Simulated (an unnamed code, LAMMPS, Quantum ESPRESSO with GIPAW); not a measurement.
# Melt-quench, DFT and GIPAW on a model silicate glass

Which local units give which NMR lines? A small periodic model is made and every site computed. The system is a silicate glass of 40 atoms, Si8Ca8O24. Measured values for like units in real glasses exist for 29Si in Q1, 29Si in Q3 and 29Si in Q2; they stand at the end.

## (1) Melt and quench

A disordered network takes many picoseconds of dynamics to form, which is cheap only with a classical potential.

8 SiO2 and 8 CaO are placed at random in a cube, melted at 3000 K and cooled at 50 K/ps under a pair potential with partial charges, then annealed from 600 K and put through a short minimisation. The parameters are a working set for making starting structures, not a validated force field for this composition.

Contents of glass.data:

```
glass

40 atoms
3 atom types

0 8.2816 xlo xhi
0 8.2816 ylo yhi
0 8.2816 zlo zhi

Masses

1 28.085 # Si
2 40.078 # Ca
3 15.999 # O

Atoms # charge

1 1 2.4000 1.5328 4.3461 7.2854
2 1 2.4000 6.2687 2.4900 8.1817
3 1 2.4000 5.8140 4.6427 0.2337
4 1 2.4000 5.6515 6.5286 0.5781
5 1 2.4000 5.6398 4.8764 3.5893
6 1 2.4000 7.8223 1.6215 4.5870
7 1 2.4000 2.1758 6.8770 3.6073
8 1 2.4000 4.1397 3.7232 4.4741
9 2 1.2000 4.2749 7.2331 6.4221
10 2 1.2000 6.4531 7.2552 5.7699
11 2 1.2000 8.0094 5.3175 4.6406
12 2 1.2000 4.7668 7.1020 2.1227
13 2 1.2000 6.5811 2.7735 3.0477
14 2 1.2000 2.6534 6.8750 7.9664
15 2 1.2000 2.3172 1.2691 8.1117
16 2 1.2000 1.9186 4.1905 4.3475
17 3 -1.2000 0.8910 0.6144 1.4624
18 3 -1.2000 0.6107 8.0779 7.4827
19 3 -1.2000 7.8681 4.9366 0.7364
20 3 -1.2000 8.1380 2.2429 0.0654
21 3 -1.2000 4.3222 6.1689 4.2049
22 3 -1.2000 7.1008 0.4316 0.5568
23 3 -1.2000 4.9996 0.9052 8.0099
24 3 -1.2000 2.6395 1.1424 3.1583
[... 13 lines left out ...]
38 3 -1.2000 3.7616 3.9142 1.7020
39 3 -1.2000 7.8733 7.6259 2.1885
40 3 -1.2000 2.1951 4.8871 0.7307
```

Contents of in.glass:

```
units metal
atom_style charge
boundary p p p
read_data glass.data
pair_style hybrid/overlay coul/dsf 0.25 8.0 pedone 5.5
pair_coeff * * coul/dsf
pair_coeff 1 1 pedone 0 1 1 20 # Si-Si
pair_coeff 1 2 pedone 0 1 1 20 # Si-Ca
pair_coeff 1 3 pedone 0.340554 2.0067 2.1 1 # Si-O
pair_coeff 2 2 pedone 0 1 1 20 # Ca-Ca
pair_coeff 2 3 pedone 0.030211 2.241334 2.923245 5 # Ca-O
pair_coeff 3 3 pedone 0.042395 1.379316 3.618701 22 # O-O
neigh_modify every 1 delay 0 check yes one 4000
minimize 1e-6 1e-6 300 3000
reset_timestep 0
timestep 0.001
velocity all create 3000 6374 mom yes rot yes
thermo_style custom step temp pe press vol density
thermo 5000
fix 1 all nvt temp 3000 3000 0.1
run 20000
unfix 1
timestep 0.002
thermo 2250
dump 1 all custom 5400 quench.dump id type xs ys zs
dump_modify 1 sort id
fix 2 all nvt temp 3000 300 0.1
run 27000
unfix 2
undump 1
thermo 2500
fix 3 all npt temp 600 300 0.1 iso 1.0 1.0 1.0
run 15000
unfix 3
fix 4 all box/relax iso 0.0
minimize 1e-10 1e-8 2000 20000
write_dump all custom final.dump id type xs ys zs modify sort id
```

The run is started by

```console
lmp -in in.glass -log none -nocite
```

Numbers of over 12 decimals in the logs are rounded to 6 here.

Log:

```text
LAMMPS
  orthogonal box = (0 0 0) to (8.2816 8.2816 8.2816)
  40 atoms
   Step          Temp          E_pair         E_mol          TotEng         Press
         0   0             -156.75239      0             -156.75239      416765.82
        84   0             -537.54214      0             -537.54214     -17733.721
84 steps with 40 atoms
Minimization stats:
  Stopping criterion = energy tolerance
  Energy initial, next-to-last, final =
     -156.752387494859  -537.541874302486  -537.542144874447
   Step          Temp          PotEng         Press          Volume        Density
         0   3000          -537.54214      10706.099      567.9927       2.7167702
      5000   3118.0482     -521.52373      83284.115      567.9927       2.7167702
     10000   2785.505      -527.128        27186.639      567.9927       2.7167702
     15000   2604.6526     -518.99687      42593.027      567.9927       2.7167702
     20000   3328.801      -523.71484      76685.173      567.9927       2.7167702
20000 steps with 40 atoms
   Step          Temp          PotEng         Press          Volume        Density
     20000   3328.801      -523.71484      76685.173      567.9927       2.7167702
     20250   3569.406      -525.80009      50376.076      567.9927       2.7167702
     22500   2692.6428     -524.86044      5605.7901      567.9927       2.7167702
     24750   2093.1293     -525.31224     -21196.089      567.9927       2.7167702
     27000   2078.8487     -525.45243      8340.3926      567.9927       2.7167702
     29250   1718.7399     -527.23727      24853.117      567.9927       2.7167702
     31500   2178.9774     -532.64249      44748.567      567.9927       2.7167702
     33750   2049.757      -533.09727      19160.939      567.9927       2.7167702
     36000   1463.3855     -533.31224      39930.871      567.9927       2.7167702
     38250   1238.4066     -535.68757      15016.359      567.9927       2.7167702
     40500   873.95706     -536.51681     -11931.29       567.9927       2.7167702
     42750   635.49451     -537.21495     -73.186221      567.9927       2.7167702
     45000   651.07023     -538.67248      7038.284       567.9927       2.7167702
     47000   338.24132     -539.92378      3226.0112      567.9927       2.7167702
27000 steps with 40 atoms
   Step          Temp          PotEng         Press          Volume        Density
     47000   338.24132     -539.92378      3226.0112      567.9927       2.7167702
     47500   480.07515     -538.02937      15823.972      554.58724      2.7824398
     50000   466.43344     -538.03273      16277.211      573.70723      2.6897092
     52500   444.88947     -537.83945     -298.53872      571.67434      2.6992739
     55000   525.18946     -539.07915     -5727.6804      547.07891      2.8206271
     57500   342.93657     -539.38924      6799.3206      557.36776      2.7685591
     60000   382.73565     -539.94872      8677.8258      555.8262       2.7762376
     62000   312.68875     -540.00296      1665.996       549.62079      2.8075823
15000 steps with 40 atoms
WARNING: Energy due to 1 extra global DOFs will be included in minimizer energies
   Step          Temp          PotEng         Press          Volume        Density
     62000   312.68875     -540.00296      1665.996       549.62079      2.8075823
     62160   312.68875     -541.22314      3255.5135      545.64274      2.8280512
160 steps with 40 atoms
Minimization stats:
  Stopping criterion = linesearch alpha is zero
  Energy initial, next-to-last, final =
     -540.002955992258  -541.223144797793  -541.223144797793
```

## (2) Relaxation by DFT

Shieldings move by ppm for hundredths of an ångström, so the atoms must first be relaxed by DFT. Cell and atoms are free.

This step: DFT, PBE, plane waves, PAW, scalar-relativistic, relaxation; PAW set soft_1 (unnamed code).

Contents of input.yaml:

```yaml
crystal:
  lattice:
    - [8.171518978, 0.0, 0.0]
    - [0.0, 8.171518978, 0.0]
    - [0.0, 0.0, 8.171518978]
  atoms:
    - { symbol: Si, position: [0.129822, 0.232883, 0.429868] }
    - { symbol: Si, position: [0.67368, 0.084493, 0.851434] }
    - { symbol: Si, position: [0.409376, 0.629371, 0.754487] }
    - { symbol: Si, position: [0.754567, 0.113646, 0.476178] }
    - { symbol: Si, position: [0.85707, 0.425507, 0.859361] }
    - { symbol: Si, position: [0.277625, 0.832957, 0.056625] }
    - { symbol: Si, position: [0.675393, 0.416675, 0.277482] }
    - { symbol: Si, position: [0.75021, 0.63583, 0.564675] }
    - { symbol: Ca, position: [0.109273, 0.707725, 0.412774] }
    - { symbol: Ca, position: [0.45447, 0.142213, 0.219132] }
    - { symbol: Ca, position: [0.445633, 0.911042, 0.506955] }
    - { symbol: Ca, position: [0.973921, 0.130496, 0.06284] }
    - { symbol: Ca, position: [0.283889, 0.196996, 0.806796] }
    - { symbol: Ca, position: [0.99458, 0.779086, 0.830323] }
    - { symbol: Ca, position: [0.65741, 0.767285, 0.120701] }
    - { symbol: Ca, position: [0.196107, 0.449085, 0.128995] }
    - { symbol: O, position: [0.138394, 0.425227, 0.430591] }
    - { symbol: O, position: [0.806431, 0.587453, 0.949658] }
    - { symbol: O, position: [0.88129, 0.775208, 0.568977] }
    - { symbol: O, position: [0.647974, 0.275643, 0.419877] }
    - { symbol: O, position: [0.946879, 0.154808, 0.475313] }
    - { symbol: O, position: [0.043493, 0.365828, 0.891816] }
    - { symbol: O, position: [0.507851, 0.070553, 0.94427] }
    - { symbol: O, position: [0.128684, 0.717919, 0.118429] }
    - { symbol: O, position: [0.672956, 0.062176, 0.652809] }
    - { symbol: O, position: [0.751835, 0.262284, 0.876024] }
    - { symbol: O, position: [0.184577, 0.965211, 0.947629] }
    - { symbol: O, position: [0.690894, 0.987255, 0.340707] }
    - { symbol: O, position: [0.402926, 0.444256, 0.773222] }
    - { symbol: O, position: [0.506235, 0.42579, 0.183857] }
    - { symbol: O, position: [0.267611, 0.136472, 0.530482] }
    - { symbol: O, position: [0.832176, 0.349011, 0.191831] }
    - { symbol: O, position: [0.577509, 0.684024, 0.651772] }
    - { symbol: O, position: [0.79616, 0.957784, 0.934133] }
    - { symbol: O, position: [0.269034, 0.722395, 0.651929] }
    - { symbol: O, position: [0.396925, 0.72023, 0.937319] }
    - { symbol: O, position: [0.174736, 0.188235, 0.240561] }
    - { symbol: O, position: [0.830903, 0.486713, 0.666013] }
    - { symbol: O, position: [0.372625, 0.869017, 0.223347] }
    - { symbol: O, position: [0.709156, 0.587049, 0.374972] }
  symmetry: { detect: false }
kpoints:
  mp_grid: { grid: [2, 2, 2] }
scf:
  occupations: { method: fermi_dirac, width: 0.05 }
hamiltonian:
  xc: pbe
  pseudopotentials: { kind: paw, paw: { folder: soft_1 } }
output:
  forces: true
  stress: true
relax:
  f_tol: 0.04
  max_steps: 100
  escape_saddle: false
  cell: { stress_tol: 0.4, fix: [] }
```

The run is started by

```console
dft run input.yaml --threads 4 --pin off --max-ram 14336MiB --backend cpu --events-out ev --progress --plain --runs-dir out
```

Log:

```text
Engine: dft, aarch64-unknown-linux-gnu
Pseudopotentials: kind: paw
Pseudopotential: Si, paw, valence charge 4, recommended cutoff 420 eV (normal), soft_1/Si.paw
Pseudopotential: Ca, paw, valence charge 10, recommended cutoff 420 eV (normal), soft_1/Ca.paw
Pseudopotential: O, paw, valence charge 6, recommended cutoff 420 eV (normal), soft_1/O.paw
Functional definition: PBE
  parameter kappa = 0.804
  parameter beta = 0.066725
  exchange = pbe_x(kappa = kappa, mu = beta*pi^2/3)
  correlation = pbe_c(beta = beta)
Crystal: 40 atoms, lattice volume = 545.643 Å³
Basis set: ecut = 420 eV, 10779 PW (Γ), exchange–correlation on 120×120×120 points (8 copies of the dense FFT grid, shifted against one another)
Bands: 168, of which v1, the nominal top of the filled ones, is band 128 counted from 1 (127 counted from 0)
Symmetry: 1 space group operations
k-points: 8
Non-local potential: Si, projectors of the file, l = 0: 2, l = 1: 2, l = 2: 1
Non-local potential: Ca, projectors of the file, l = 0: 3, l = 1: 2, l = 2: 2
Non-local potential: O, projectors of the file, l = 0: 2, l = 1: 2, l = 2: 1
PAW form: soft (Blöchl's): semilocal exchange-correlation on the pseudo side does not see the compensation charge
PAW one-centre angular grid: Si, 110 points (default); XC on 64 Gauss nodes
PAW one-centre angular grid: Ca, 110 points (default); XC on 64 Gauss nodes
PAW one-centre angular grid: O, 110 points (default); XC on 64 Gauss nodes
Initial density: superposition of atomic densities (chi_scale 0.1, normalization cell, long waves kept (reshape's long-wave potential 0.87 eV rms))
Initial wavefunctions: pseudopotential atomic-orbital guess
Functional: x = pbe(κ = 0.804, μ = 0.219515), c = pbe(β = 0.066725)
SCF iter   1: F=—  HF=-33318.712597 eV  |F-HF|=—  |Δ(HF+E_count)|=         —  Δρ=9.38e-2  dr2=1.34e2  ethr=3.10e-3  ⟨swp⟩=10.2  Hψ=6933  notcnv=0  defer=134
preconditioner: auto → Kerker (q_TF=auto, 2.405 Å⁻¹)  [metal: Δε(μ)=0.037 eV  Ē_g=10.138 eV  σ=0.050 eV  W_gap=0.18  n_scr=122 (ndim 8)  ℏωp=22.0 eV  f_vac=0.005  D(μ)=16.65/eV (n_scr^D=122)]
SCF iter   2: F=—  HF=-33303.653184 eV  |F-HF|=—  |Δ(HF+E_count)|=    1.51e1  Δρ=4.91e-2  dr2=3.44e1  ethr=3.10e-3  ⟨swp⟩=3.2  Hψ=2761  notcnv=0  defer=224
preconditioner: auto → Resta (q_TF=auto, 2.405 Å⁻¹)  ε∞=3.9  [insulator: Δε(μ)=1.488 eV  Ē_g=14.571 eV  σ=0.050 eV  W_gap=1.00  n_scr=122 (ndim 8)  ℏωp=24.6 eV  f_vac=0.003  D(μ)=0.00/eV (n_scr^D=0)  ε∞_Penn≈3.9]
SCF iter   3: F=—  HF=-33296.948943 eV  |F-HF|=—  |Δ(HF+E_count)|=    6.70e0  Δρ=5.35e-2  dr2=3.19e1  ethr=3.10e-3  ⟨swp⟩=4.2  Hψ=3903  notcnv=0  defer=248
SCF iter   4: F=—  HF=-33294.371151 eV  |F-HF|=—  |Δ(HF+E_count)|=    2.58e0  Δρ=2.38e-2  dr2=6.99e0  ethr=3.10e-3  ⟨swp⟩=4.1  Hψ=2290  notcnv=0  defer=228
SCF iter   5: F=—  HF=-33293.108880 eV  |F-HF|=—  |Δ(HF+E_count)|=    1.26e0  Δρ=1.11e-2  dr2=1.91e0  ethr=2.73e-3  ⟨swp⟩=2.8  Hψ=1969  notcnv=0  defer=257
SCF iter   6: F=—  HF=-33292.794591 eV  |F-HF|=—  |Δ(HF+E_count)|=   3.14e-1  Δρ=8.02e-3  dr2=9.85e-1  ethr=7.46e-4  ⟨swp⟩=2.2  Hψ=2007  notcnv=0  defer=269
SCF iter   7: F=—  HF=-33292.573838 eV  |F-HF|=—  |Δ(HF+E_count)|=   2.21e-1  Δρ=5.43e-3  dr2=3.29e-1  ethr=3.85e-4  ⟨swp⟩=4.0  Hψ=1725  notcnv=0  defer=269
SCF iter   8: F=—  HF=-33292.497509 eV  |F-HF|=—  |Δ(HF+E_count)|=   7.63e-2  Δρ=2.47e-3  dr2=9.91e-2  ethr=1.29e-4  ⟨swp⟩=2.0  Hψ=2159  notcnv=0  defer=277
SCF iter   9: F=—  HF=-33292.470525 eV  |F-HF|=—  |Δ(HF+E_count)|=   2.70e-2  Δρ=1.00e-3  dr2=1.23e-2  ethr=3.87e-5  ⟨swp⟩=3.1  Hψ=1700  notcnv=0  defer=277
SCF iter  10: F=—  HF=-33292.467913 eV  |F-HF|=—  |Δ(HF+E_count)|=   2.61e-3  Δρ=3.97e-4  dr2=1.35e-3  ethr=4.82e-6  ⟨swp⟩=2.0  Hψ=1702  notcnv=0  defer=277
SCF iter  11: F=—  HF=-33292.467731 eV  |F-HF|=—  |Δ(HF+E_count)|=   1.82e-4  Δρ=1.10e-4  dr2=7.78e-5  ethr=5.26e-7  ⟨swp⟩=2.0  Hψ=1827  notcnv=0  defer=277
[...]
Fermi energy:    6.760575 eV
--- Per-component energies (eV) ---
  E_band       = -1601.601727
  E_kinetic    = 6496.641237
  E_local      = -16799.411544  (includes V_loc(G=0)·N_el)
  E_nonlocal   = 2149.086299
  E_hartree    = 6039.163562
  E_xc         = -3221.203922
  E_vxc        = -3881.677447  (∫ρ·V_xc dr)
  E_paw        = -14931.864269  (= ΣΔE_a)
  E_vpaw       = -1644.584157  (= ΣTr[D̂ρ^β])
  E_aug_tail   = 0.019148  (compensation charges beyond the density's cutoff)
  E_ewald      = -13028.690840
  E_smearing   = -0.000000  (= −TS)
  E_closure    = 0.000000  (closes the sum)
  Σ components = -33296.260327   (vs F -33296.260327, Δ=0.00e0)
--- Forces (eV/Å), atoms counted from 1 ---
  atom   1  Si    -0.01029974    -0.00994135    -0.00965693
  atom   2  Si     0.01316776     0.01188635     0.01766179
  atom   3  Si     0.00423329     0.00711611     0.01505563
  atom   4  Si     0.00119887     0.00298743    -0.00648712
  atom   5  Si     0.02499854    -0.01082862    -0.03689462
  atom   6  Si    -0.02590934     0.00461836     0.00109464
  atom   7  Si     0.00836667    -0.01773901     0.01963407
  atom   8  Si     0.01289437    -0.01334772     0.01856360
  atom   9  Ca     0.00491076     0.00121736    -0.00480235
  atom  10  Ca    -0.00713127     0.01523003    -0.00798826
  atom  11  Ca    -0.01454950     0.01014821     0.00169920
  atom  12  Ca    -0.00363507    -0.00759882     0.00133493
  atom  13  Ca    -0.00837222     0.00790976    -0.00205808
  atom  14  Ca     0.00219720    -0.00406919     0.00566090
[...]
atom  36  O      0.00488682    -0.01197200    -0.00875254
  atom  37  O      0.00426713    -0.00445512     0.00425229
  atom  38  O     -0.00790913     0.00748659    -0.01055167
  atom  39  O      0.00761414    -0.00046375    -0.00189652
  atom  40  O     -0.00092990     0.00761943     0.00315973
  max |Σ_I F_I| component: 7.88e-5 eV/Å
--- Stress (GPa, compression-positive) ---
        0.036575       0.034749       0.007970
        0.034753       0.163651       0.017137
        0.007965       0.017139       0.082713
  P = ⅓ Tr σ = 0.0943 GPa (0.943 kbar)
--- Relaxed structure (28 steps of the walk, 26 accepted, 2 SCFs on fresh bases) ---
  F+E_penalty+E_count = -33296.26032748 eV   max|allowed force component| = 3.690e-2 eV/Å   (the final SCF, on the basis selected at the relaxed cell)
  cell:  # Å, volume = 569.4354 Å³
    - [7.984186, 0.273918, 0.173981]
    - [0.273918, 8.713310, 0.192469]
    - [0.173981, 0.192469, 8.201851]
  atoms:
    - { symbol: Si, position: [0.143652, 0.204713, 0.403417] }
    - { symbol: Si, position: [0.677693, 0.115079, 0.847572] }
    - { symbol: Si, position: [0.388029, 0.653527, 0.768596] }
    - { symbol: Si, position: [0.761891, 0.115446, 0.468045] }
    - { symbol: Si, position: [0.862973, 0.432641, 0.861623] }
    - { symbol: Si, position: [0.262101, 0.818671, 0.088632] }
    - { symbol: Si, position: [0.675726, 0.411616, 0.296628] }
    - { symbol: Si, position: [0.736762, 0.619380, 0.574018] }
    - { symbol: Ca, position: [0.108109, 0.616373, 0.453090] }
    - { symbol: Ca, position: [0.483698, 0.136829, 0.165490] }
    - { symbol: Ca, position: [0.433165, 0.888630, 0.481218] }
    - { symbol: Ca, position: [0.966677, 0.151896, 0.088819] }
    - { symbol: Ca, position: [0.277119, 0.263415, 0.720843] }
    - { symbol: Ca, position: [0.964863, 0.831677, 0.799849] }
    - { symbol: Ca, position: [0.658042, 0.749441, 0.102657] }
    - { symbol: Ca, position: [0.248477, 0.453435, 0.075009] }
    - { symbol: O, position: [0.139586, 0.368476, 0.488325] }
    - { symbol: O, position: [0.830485, 0.607020, 0.929729] }
    - { symbol: O, position: [0.879307, 0.741220, 0.560395] }
    - { symbol: O, position: [0.654044, 0.282675, 0.452578] }
    - { symbol: O, position: [0.959142, 0.119314, 0.399975] }
    - { symbol: O, position: [0.052791, 0.354895, 0.889867] }
    - { symbol: O, position: [0.477077, 0.128950, 0.871172] }
    - { symbol: O, position: [0.172663, 0.678563, 0.190917] }
    - { symbol: O, position: [0.762755, 0.065478, 0.666578] }
    - { symbol: O, position: [0.751065, 0.276173, 0.908455] }
    - { symbol: O, position: [0.128773, 0.934358, 0.994104] }
    - { symbol: O, position: [0.663379, 1.001253, 0.361532] }
    - { symbol: O, position: [0.374869, 0.474950, 0.808775] }
    - { symbol: O, position: [0.508239, 0.413089, 0.191866] }
[...]
- { symbol: O, position: [0.399363, 0.734308, 0.948110] }
    - { symbol: O, position: [0.207806, 0.216060, 0.210443] }
    - { symbol: O, position: [0.811296, 0.460817, 0.665226] }
    - { symbol: O, position: [0.401279, 0.885697, 0.204164] }
    - { symbol: O, position: [0.675944, 0.585824, 0.385969] }
[key lines of the parts left out:]
SCF converged after 4 iterations
Free energy (F): -33296.260327 eV
```

Run time: 7.1 min. Hardware: 4 threads of Arm Neoverse V1, shared host; peak memory 2.2 GiB; 28 min of CPU time.

Step by step (22 of 30):

```csv
step,energy less that of the first step (eV),largest force component (eV/Å),pressure (GPa),volume (Å³)
1,0.0000,3.1105,5.54,545.64
2,-1.9432,1.3353,4.42,537.38
4,-2.9980,0.4078,0.15,548.86
5,-3.2144,0.3229,-0.28,552.31
7,-3.2786,0.4261,0.01,556.57
8,-3.3172,0.1745,0.02,556.07
9,-3.4075,0.2271,-0.14,558.85
11,-3.5199,0.4056,-0.17,567.74
12,-3.5246,0.3234,0.55,561.13
13,-3.5729,0.2355,0.01,565.76
15,-3.5835,0.1782,-0.11,567.73
16,-3.5944,0.0479,0.01,566.66
18,-3.6041,0.0864,-0.16,567.98
19,-3.6070,0.1862,-0.24,568.18
20,-3.6138,0.3445,0.08,567.07
22,-3.6429,0.1479,0.05,565.71
23,-3.6447,0.0806,-0.10,566.24
24,-3.6482,0.0288,0.02,565.63
26,-3.7770,0.0721,0.07,569.08
27,-3.7800,0.0714,-0.03,570.03
29,-3.7833,0.0371,0.08,569.44
30*,-3.7929,0.0369,0.09,569.44
```

Relaxation steps marked * repeat the geometry before them on a plane-wave basis chosen anew for their cell, so energy and pressure can jump there. Other such steps can lie between the rows shown. Relaxation steps 12, 15 were tried and not accepted.

```csv
cell as run,before,after,change
a (Å),8.172,7.991,-2.2 %
b (Å),8.172,8.720,+6.7 %
c (Å),8.172,8.206,+0.4 %
α (°),90.00,87.35,-2.9 %
β (°),90.00,87.49,-2.8 %
γ (°),90.00,86.21,-4.2 %
volume (Å³/atom),13.64,14.24,+4.4 %
```

The atoms that moved most (Å, as changes of fractional coordinates times the final cell):

```csv
atom,dx,dy,dz,length
Ca13,-0.051,0.560,-0.693,0.893
Ca9,-0.027,-0.789,0.313,0.849
O23,-0.242,0.486,-0.594,0.805
O24,0.353,-0.317,0.595,0.761
O25,0.720,0.056,0.129,0.734
O21,0.075,-0.320,-0.623,0.704
O17,0.004,-0.483,0.463,0.669
O27,-0.446,-0.275,0.366,0.639
```

Final coordinates:

```
Si Ca O
1.0
     7.98419    0.27392    0.17398
     0.27392    8.71331    0.19247
     0.17398    0.19247    8.20185
Si Ca O
8 8 24
Direct
  0.14365 0.20471 0.40342
  0.67769 0.11508 0.84757
  0.38803 0.65353 0.76860
  0.76189 0.11545 0.46804
  0.86297 0.43264 0.86162
  0.26210 0.81867 0.08863
  0.67573 0.41162 0.29663
  0.73676 0.61938 0.57402
  0.10811 0.61637 0.45309
  0.48370 0.13683 0.16549
  0.43316 0.88863 0.48122
  0.96668 0.15190 0.08882
  0.27712 0.26342 0.72084
  0.96486 0.83168 0.79985
  0.65804 0.74944 0.10266
  0.24848 0.45344 0.07501
  0.13959 0.36848 0.48832
  0.83048 0.60702 0.92973
  0.87931 0.74122 0.56039
  0.65404 0.28268 0.45258
  0.95914 0.11931 0.39998
  0.05279 0.35490 0.88987
  0.47708 0.12895 0.87117
  0.17266 0.67856 0.19092
  0.76276 0.06548 0.66658
  0.75107 0.27617 0.90846
  0.12877 0.93436 0.99410
  0.66338 0.00125 0.36153
  0.37487 0.47495 0.80877
  0.50824 0.41309 0.19187
  0.26672 0.09013 0.51458
  0.85135 0.37714 0.20090
  0.56429 0.69978 0.66418
  0.75831 0.97898 0.97386
  0.24078 0.73791 0.65697
  0.39936 0.73431 0.94811
  0.20781 0.21606 0.21044
  0.81130 0.46082 0.66523
  0.40128 0.88570 0.20416
  0.67594 0.58582 0.38597
```

[end of part 1 of 4]

[Banner, clock, file and message-heading lines were taken out of the pw.x and gipaw.x logs.]

[Logs are printed without paths, hosts, clocks, repeated set-up lines and the standing remarks that a program may print on its own settings, such as how far it seeks lower states.]

[Hosts, paths, dates, database ids (printed as entryN), source tags and the programs' standing remarks are cut or masked in the printed files.]

[Where a shifted k mesh is named, it is that of the shielding runs; field gradients and relaxations by the unnamed code can have run on the unshifted mesh.]

[This study's Quantum ESPRESSO runs used a patched development version (8.0dev).]
